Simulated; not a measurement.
# Simulated STM of Pt(311), part 2 of 2

What would an STM show on Pt(311) at several biases?

Plane-wave DFT, PBEsol, built-in PAW (the session's first sound run).

So far, work function, upper face (eV): step 2 (relaxation, PBEsol) 5.63; step 3 (images and spectra, PBEsol) 5.62; step 4 (another functional: hamiltonian.xc = "r2scan") 5.55.

**5. Another functional: hamiltonian.xc = "rpbe"**

This step: plane-wave DFT, RPBE, built-in PAW; Tersoff-Hamann images, but for the change named below.

The geometry is kept and the functional is RPBE; other changes against the main runs: but for the change named below files.

Contents of input.yaml:

```yaml
crystal:
  lattice:
    - [2.77185858, 0.0, 0.0]
    - [-1.38592929, 4.59660744, 0.0]
    - [0.0, 0.0, 25.2734712952]
  atoms:
    - { symbol: Pt, position: [0.81818182, 0.63636364, 0.336321034] }
    - { symbol: Pt, position: [0.09090909, 0.18181818, 0.3830864529] }
    - { symbol: Pt, position: [0.3668835083, 0.7347588382, 0.4283048761] }
    - { symbol: Pt, position: [0.6409515129, 0.2834184419, 0.4762483132] }
    - { symbol: Pt, position: [0.9137145289, 0.8297756505, 0.5226315715] }
    - { symbol: Pt, position: [0.1866543361, 0.3763765179, 0.5677770661] }
    - { symbol: Pt, position: [0.4719299222, 0.9472840173, 0.6204663218] }
    - { symbol: Pt, position: [0.7455001513, 0.4938738237, 0.6562455726] }
kpoints:
  mp_grid: { grid: [22, 14, 1] }
hamiltonian:
  xc: rpbe
scf:
  occupations: { method: fermi_dirac, width: 0.05 }
  convergence: { dr2_threshold: 1.0e-09 }
  n_extra_bands: 18
efield:
  axis: 3
  dipole_correction: true
  ramp_position: 0.97
  ramp_width: 0.06
output:
  band_densities: [{ e_range: [-0.7, 0] }, { e_range: [0, 0.7] }]
  write_potential: true
  write_density: true
  volumetric_format: npy
```

Launch:

```sh
$ dft run input.yaml --threads 4 --pin off --max-ram 12288MiB --backend cpu --events-out ev --progress --plain --runs-dir out
```

It took 3.8 min on 4 threads of Arm Neoverse V1, shared host; peak memory 4.2 GiB.

Numbers from this step:

```
energy at zero smearing        : -100291.5611 eV
work function, upper face      : 5.339 eV
work function, lower face      : 5.252 eV
dipole along the normal        : -0.006100 e·Å
decay constant at -0.7 V       : 1.286 Å⁻¹
decay constant at +0.7 V       : 1.194 Å⁻¹
step between the vacuum levels : 0.08664 eV
```

Tip height over the top atom over a1 and a2. Constant current at the density 1.676e-04 e/Å^3, sample bias -0.7 V.

Ten even steps from '0' (2.55 Å) to '9' (3.23 Å):
```
00000000000000000000
22221111111111122222
44333332222333344444
55555444444455555666
77666666666667777777
88777777777788888888
88888888888889999999
99888888889999999999
99988888999999999999
99888888999999999999
88888888889999999998
77777777888888888888
66666666777777777776
55555555566666665555
33333334444444444433
11111222222222222221
00000000011111000000
00000000000000000000
```
Columns: a1 from 0 to 0.95; rows upwards: a2 from 0 to 0.944.

Tip height over the top atom over a1 and a2. Constant current at the density 1.560e-04 e/Å^3, sample bias +0.7 V.

Values in Å, 12 rows by 16 columns, each cell a mean:
```
2.72 2.72 2.71 2.70 2.69 2.69 2.68 2.68 2.68 2.68 2.69 2.70 2.71 2.71 2.72 2.72
2.86 2.85 2.84 2.82 2.81 2.80 2.79 2.79 2.80 2.81 2.82 2.83 2.85 2.85 2.86 2.86
3.02 3.01 2.99 2.97 2.96 2.95 2.95 2.95 2.96 2.98 2.99 3.01 3.02 3.03 3.03 3.03
3.11 3.10 3.08 3.07 3.05 3.05 3.05 3.06 3.07 3.09 3.10 3.12 3.13 3.13 3.13 3.12
3.18 3.16 3.15 3.13 3.13 3.13 3.13 3.14 3.16 3.17 3.19 3.20 3.20 3.20 3.20 3.19
3.19 3.17 3.16 3.15 3.14 3.15 3.16 3.17 3.19 3.20 3.21 3.22 3.22 3.22 3.21 3.20
3.15 3.13 3.12 3.12 3.12 3.13 3.14 3.15 3.17 3.18 3.19 3.19 3.19 3.19 3.18 3.16
3.07 3.06 3.06 3.05 3.06 3.07 3.08 3.10 3.11 3.12 3.13 3.13 3.12 3.11 3.10 3.09
2.94 2.93 2.93 2.93 2.94 2.95 2.97 2.98 2.99 3.00 3.00 3.00 2.99 2.98 2.97 2.95
2.81 2.80 2.80 2.81 2.82 2.83 2.84 2.85 2.86 2.87 2.87 2.86 2.85 2.84 2.83 2.82
2.66 2.66 2.66 2.67 2.68 2.69 2.70 2.70 2.71 2.71 2.70 2.70 2.69 2.68 2.67 2.66
2.62 2.62 2.62 2.63 2.63 2.63 2.63 2.64 2.64 2.64 2.63 2.63 2.63 2.63 2.62 2.62
```
Columns: a1 from 0 to 0.95; rows upwards: a2 from 0 to 0.944.

The work function comes to 5.34 eV, -0.28 eV from the first level.

**6. Another functional: hamiltonian.xc = "hse06"**

This step: plane-wave DFT, HSE06, built-in PAW; Tersoff-Hamann images, but for the change named below.

The geometry is kept and the functional is HSE06; other changes against the main runs: but for the change named below files and k-mesh 22×14×1 → 10×6×1.

input.yaml, as its differences from that of step 5:

```diff
@@ -15,5 +15,5 @@
 kpoints:
-  mp_grid: { grid: [22, 14, 1] }
+  mp_grid: { grid: [10, 6, 1] }
 hamiltonian:
-  xc: rpbe
+  xc: hse06
 scf:
```

It took 18 min on 4 threads; peak memory 9 GiB.

The work function comes to 5.59 eV, -0.03 eV from the first level.

**7. A changed input**

This step: plane-wave DFT, PBEsol, built-in PAW; Tersoff-Hamann images.

A run with a changed input: it repeats the earlier run that gave the images with kpoints.mp_grid.grid from [22, 14, 1] to [6, 4, 1]; its output block differs too.

input.yaml, as its differences from that of step 6:

```diff
@@ -15,5 +15,5 @@
 kpoints:
-  mp_grid: { grid: [10, 6, 1] }
+  mp_grid: { grid: [6, 4, 1] }
 hamiltonian:
-  xc: hse06
+  xc: pbesol
 scf:
```

Elapsed: 18 s, on 4 threads; peak memory 1 GiB; 69 s of CPU time.

```
                                    quantity   this run  earlier run  difference
              work function, upper face (eV)      5.706        5.623       0.083
              work function, lower face (eV)      5.601        5.530       0.071
               dipole along the normal (e·Å)  -0.007365    -0.006544     -8.2e-4
              decay constant at -0.7 V (Å⁻¹)      1.295        1.325      -0.030
corrugation at -0.7 V, setpoint from 3 Å (Å)     0.6198       0.6764      -0.057
              decay constant at +0.7 V (Å⁻¹)      1.353        1.240        0.11
corrugation at +0.7 V, setpoint from 3 Å (Å)     0.6355       0.6017       0.034
```

What moves beyond 0.01 in its unit (for the dipole 0.5 % and 5e-5 e·Å, for corrugations under 0.1 Å a tenth of their size): dipole along the normal (-0.00082 e·Å), decay constant at +0.7 V (+0.112 Å⁻¹), work function, upper face (+0.0828 eV), work function, lower face (+0.0711 eV) and corrugation at -0.7 V, setpoint from 3 Å (-0.0566 Å), among others.

The change shows in the results, which are not taken further.

**8. A changed input: hamiltonian.xc = "revpbe" and scf.algorithm = "direct_min"**

This step: plane-wave DFT, PBEsol, built-in PAW; Tersoff-Hamann images, but for the change named below.

Another changed input: it repeats the earlier run that gave the images with hamiltonian.xc from pbesol to revpbe and scf.algorithm to direct_min; its output block differs too.

input.yaml, as its differences from that of step 7:

```diff
@@ -15,5 +15,5 @@
 kpoints:
-  mp_grid: { grid: [6, 4, 1] }
+  mp_grid: { grid: [22, 14, 1] }
 hamiltonian:
-  xc: pbesol
+  xc: revpbe
 scf:
@@ -22,2 +22,3 @@
   n_extra_bands: 18
+  algorithm: direct_min
 efield:
```

The job ended after 24 min (4 threads; peak memory 8.2 GiB; 1.6 h of CPU time).

This step gave:

```yaml
energy_at_zero_smearing: -100259.7625 eV
work_function_upper_face: 5.357 eV
work_function_lower_face: 5.270 eV
dipole_along_the_normal: -0.006139 e·Å
decay_constant_at_minus_0p7_v: 1.280 Å⁻¹
decay_constant_at_plus_0p7_v: 1.188 Å⁻¹
step_between_the_vacuum_levels: 0.08719 eV
```

Tip height over the top atom over a1 and a2. Constant current at the density 1.564e-04 e/Å^3, sample bias -0.7 V.

Values in Å, 12 rows by 16 columns, each cell a mean:
```
2.64 2.63 2.62 2.61 2.60 2.59 2.58 2.57 2.57 2.58 2.59 2.60 2.62 2.63 2.64 2.64
2.80 2.79 2.77 2.75 2.73 2.71 2.70 2.70 2.71 2.72 2.74 2.76 2.78 2.79 2.80 2.80
2.98 2.97 2.95 2.93 2.91 2.90 2.89 2.90 2.91 2.93 2.95 2.97 2.98 2.99 3.00 2.99
3.09 3.07 3.06 3.04 3.02 3.01 3.02 3.02 3.04 3.06 3.08 3.09 3.11 3.11 3.11 3.10
3.17 3.15 3.14 3.12 3.12 3.11 3.12 3.13 3.15 3.17 3.18 3.19 3.20 3.20 3.20 3.19
3.19 3.18 3.16 3.15 3.15 3.15 3.16 3.18 3.19 3.21 3.22 3.23 3.23 3.23 3.22 3.21
3.17 3.15 3.14 3.14 3.14 3.15 3.16 3.17 3.19 3.20 3.21 3.22 3.21 3.21 3.20 3.19
3.11 3.09 3.09 3.09 3.09 3.10 3.12 3.13 3.14 3.15 3.16 3.16 3.16 3.15 3.14 3.12
2.97 2.97 2.96 2.97 2.98 2.99 3.00 3.02 3.03 3.04 3.04 3.04 3.03 3.02 3.00 2.99
2.83 2.82 2.82 2.83 2.84 2.86 2.87 2.88 2.89 2.90 2.90 2.89 2.88 2.87 2.85 2.84
2.63 2.63 2.64 2.64 2.66 2.67 2.68 2.69 2.69 2.69 2.69 2.68 2.67 2.66 2.65 2.64
2.55 2.55 2.55 2.55 2.56 2.56 2.56 2.57 2.57 2.57 2.57 2.56 2.56 2.56 2.55 2.55
```
Columns: a1 from 0 to 0.95; rows upwards: a2 from 0 to 0.944.

Tip height over the top atom over a1 and a2. Constant current at the density 1.440e-04 e/Å^3, sample bias +0.7 V.

Values in Å, 12 rows by 16 columns, each cell a mean:
```
2.71 2.71 2.70 2.70 2.69 2.68 2.67 2.67 2.67 2.68 2.68 2.69 2.70 2.71 2.71 2.71
2.85 2.85 2.83 2.82 2.80 2.79 2.79 2.79 2.79 2.80 2.81 2.83 2.84 2.85 2.86 2.86
3.02 3.01 2.99 2.97 2.96 2.95 2.94 2.95 2.96 2.98 2.99 3.01 3.02 3.03 3.03 3.03
3.11 3.10 3.08 3.07 3.05 3.05 3.05 3.06 3.07 3.09 3.10 3.12 3.13 3.13 3.13 3.13
3.18 3.16 3.15 3.14 3.13 3.13 3.13 3.14 3.16 3.18 3.19 3.20 3.21 3.21 3.20 3.19
3.19 3.17 3.16 3.15 3.15 3.15 3.16 3.17 3.19 3.20 3.22 3.22 3.23 3.22 3.22 3.20
3.15 3.13 3.12 3.12 3.12 3.13 3.14 3.15 3.17 3.18 3.19 3.19 3.19 3.19 3.18 3.16
3.07 3.06 3.06 3.05 3.06 3.07 3.08 3.10 3.11 3.12 3.13 3.13 3.12 3.12 3.10 3.09
2.94 2.93 2.93 2.93 2.94 2.95 2.97 2.98 2.99 3.00 3.00 3.00 2.99 2.98 2.97 2.95
2.80 2.80 2.80 2.81 2.82 2.83 2.84 2.85 2.86 2.86 2.86 2.86 2.85 2.84 2.83 2.81
2.65 2.65 2.66 2.66 2.67 2.68 2.69 2.70 2.70 2.70 2.70 2.69 2.68 2.68 2.67 2.66
2.61 2.61 2.62 2.62 2.62 2.62 2.63 2.63 2.63 2.63 2.63 2.63 2.62 2.62 2.62 2.61
```
Columns: a1 from 0 to 0.95; rows upwards: a2 from 0 to 0.944.

| quantity | this run | earlier run | difference |
| --- | --- | --- | --- |
| work function, upper face (eV) | 5.357 | 5.623 | -0.27 |
| work function, lower face (eV) | 5.270 | 5.530 | -0.26 |
| dipole along the normal (e·Å) | -0.006139 | -0.006544 | 4.1e-4 |
| decay constant at -0.7 V (Å⁻¹) | 1.280 | 1.325 | -0.045 |
| corrugation at -0.7 V, setpoint from 3 Å (Å) | 0.7011 | 0.6764 | 0.025 |
| decay constant at +0.7 V (Å⁻¹) | 1.188 | 1.240 | -0.052 |
| corrugation at +0.7 V, setpoint from 3 Å (Å) | 0.6241 | 0.6017 | 0.022 |

What moves beyond 0.01 in its unit (for the dipole 0.5 % and 5e-5 e·Å, for corrugations under 0.1 Å a tenth of their size): work function, upper face (-0.266 eV), work function, lower face (-0.261 eV), dipole along the normal (+0.000405 e·Å), decay constant at +0.7 V (-0.0522 Å⁻¹) and decay constant at -0.7 V (-0.0453 Å⁻¹), among others.

**9. Outcome**

* work function: 5.62 eV
* filled states, sample bias -0.2 V, setpoint the mean density at 3 Å: corrugation 0.75 Å, highest over Pt
* filled states, sample bias -0.2 V, setpoint the mean density at 4.5 Å: corrugation 0.35 Å, highest over Pt
* filled states, sample bias -0.7 V, setpoint the mean density at 3 Å: corrugation 0.68 Å, highest over Pt
* filled states, sample bias -0.7 V, setpoint the mean density at 4.5 Å: corrugation 0.34 Å, highest over Pt
* filled states, sample bias -1.5 V, setpoint the mean density at 3 Å: corrugation 0.63 Å, highest over Pt
* filled states, sample bias -1.5 V, setpoint the mean density at 4.5 Å: corrugation 0.32 Å, highest over Pt
* empty states, sample bias +0.2 V, setpoint the mean density at 3 Å: corrugation 0.62 Å, highest over Pt
* empty states, sample bias +0.2 V, setpoint the mean density at 4.5 Å: corrugation 0.27 Å, highest over Pt
* empty states, sample bias +0.7 V, setpoint the mean density at 3 Å: corrugation 0.60 Å, highest over Pt
* empty states, sample bias +0.7 V, setpoint the mean density at 4.5 Å: corrugation 0.28 Å, highest over Pt
* empty states, sample bias +1.5 V, setpoint the mean density at 3 Å: corrugation 0.57 Å, highest over Pt
* empty states, sample bias +1.5 V, setpoint the mean density at 4.5 Å: corrugation 0.28 Å, highest over Pt

The bright spots lie over Pt in the filled states and over Pt in the empty states, with corrugations from 0.27 to 0.75 Å. Between 3 and 5 Å the density falls as exp(−2κz) with κ from 1.21 to 1.36 Å⁻¹, so the current drops by a factor of 11 to 15 per ångström. On this stepped face the corrugation is mostly the profile of the step. The Tersoff-Hamann model takes an s-wave tip and leaves out forces between tip and sample. The in-plane cell was held at the value typed in, not relaxed. Spin-orbit coupling is left out, which matters for the bands of elements this heavy.

[Logs are printed without paths, hosts, clocks, repeated set-up lines and the standing remarks that a program may print on its own settings, such as how far it seeks lower states.]

[Hosts, paths, dates, database ids (printed as entryN), source tags and the programs' standing remarks are cut or masked in the printed files.]
